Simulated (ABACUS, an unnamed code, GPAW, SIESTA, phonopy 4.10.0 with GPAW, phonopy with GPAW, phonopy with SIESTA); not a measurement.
## AlTl3 (Pm-3m): zone-centre modes from displaced atoms: force constants by phonopy, GPAW LDA (own cell)

phonopy 4.10.0 with GPAW 26.7.0; DFT LDA, scalar-relativistic, plane waves, GPAW PAW setups.

The structure was built from a prototype and need not be the compound's stable phase.

Symmetry: Pm-3m, No. 221, cubic system. Conventional cell: a = 4.629 Å, b = 4.629 Å, c = 4.629 Å, α = 90.00°, β = 90.00°, γ = 90.00°. Al has 12 Tl at 3.27 Å nearest. Nearest to Tl lie 4 Al at 3.27 Å and 8 Tl at 3.27 Å. Farther neighbours are not listed.

Numbers from this step:

| Quantity | Value |
| --- | --- |
| highest optical zone-centre mode (no LO-TO term) | 117.9 cm⁻¹ |
| lowest optical zone-centre mode | 42.72 cm⁻¹ |

No LO-TO term; unit eigenvectors of the mass-weighted matrix. The modes at Γ (shares of kinetic energy by element, %):

| mode | frequency (cm⁻¹) | symmetry | Al % | Tl % |
| --- | --- | --- | --- | --- |
| 1 | 0.0 | T1u | 4 | 96 |
| 2 | 0.0 | T1u | 4 | 96 |
| 3 | 0.0 | T1u | 4 | 96 |
| 4 | 42.7 | T2u | 0 | 100 |
| 5 | 42.7 | T2u | 0 | 100 |
| 6 | 42.7 | T2u | 0 | 100 |
| 7 | 71.4 | T1u | 25 | 75 |
| 8 | 71.4 | T1u | 25 | 75 |
| 9 | 71.4 | T1u | 25 | 75 |
| 10 | 117.9 | T1u | 70 | 30 |
| 11 | 117.9 | T1u | 70 | 30 |
| 12 | 117.9 | T1u | 70 | 30 |

Displacements in mode 4 (42.7 cm⁻¹), the largest set to 1:
```
Al1  0.00  0.00  0.00
Tl2  0.00  0.11 -1.00
Tl3  0.03  0.00  1.00
Tl4 -0.03 -0.11  0.00
```

Displacements in mode 12 (117.9 cm⁻¹), the largest set to 1:
```
Al1  0.00  1.00 -0.26
Tl2  0.00 -0.14  0.04
Tl3  0.00  0.14  0.04
Tl4  0.00 -0.14 -0.04
```

The lowest optical mode at Γ lies at 43 cm⁻¹.

Q: Write an input that reproduces this.

The system, level and task follow from the heading and the kind of results. Meshes, cutoffs and thresholds can't be read from the results; these are the ones that the run used.

phonons.py

```python
import numpy as np
import phonopy

ph = phonopy.load('phonopy_disp.yaml', produce_fc=False, is_nac=False)
f = np.load('forces.npy')
ph.forces = f - f.mean(axis=1, keepdims=True)
ph.produce_force_constants()
ph.symmetrize_force_constants()
ph.run_qpoints([[0, 0, 0]])
print('THz', np.round(ph.qpoints.frequencies[0], 3))
ph.set_irreps([0, 0, 0], degeneracy_tolerance=0.05)
ph.show_irreps()
```

Command:

```console
$ python phonons.py
```

The run (GPAW, forces on displaced supercells, LDA, AlTl3, 4 atoms, k-mesh 10×10×10, supercell 1×1×1) took 5.6 min on 2 MPI ranks of Intel Xeon at 2.60GHz (Ice Lake), shared host.

[Host names and launcher messages were left out of these logs when they were recorded.]

[Logs are printed without paths, hosts, clocks, repeated set-up lines and the standing remarks that a program may print on its own settings, such as how far it seeks lower states.]

[Hosts, paths, dates, database ids (printed as entryN), source tags and the programs' standing remarks are cut or masked in the printed files.]
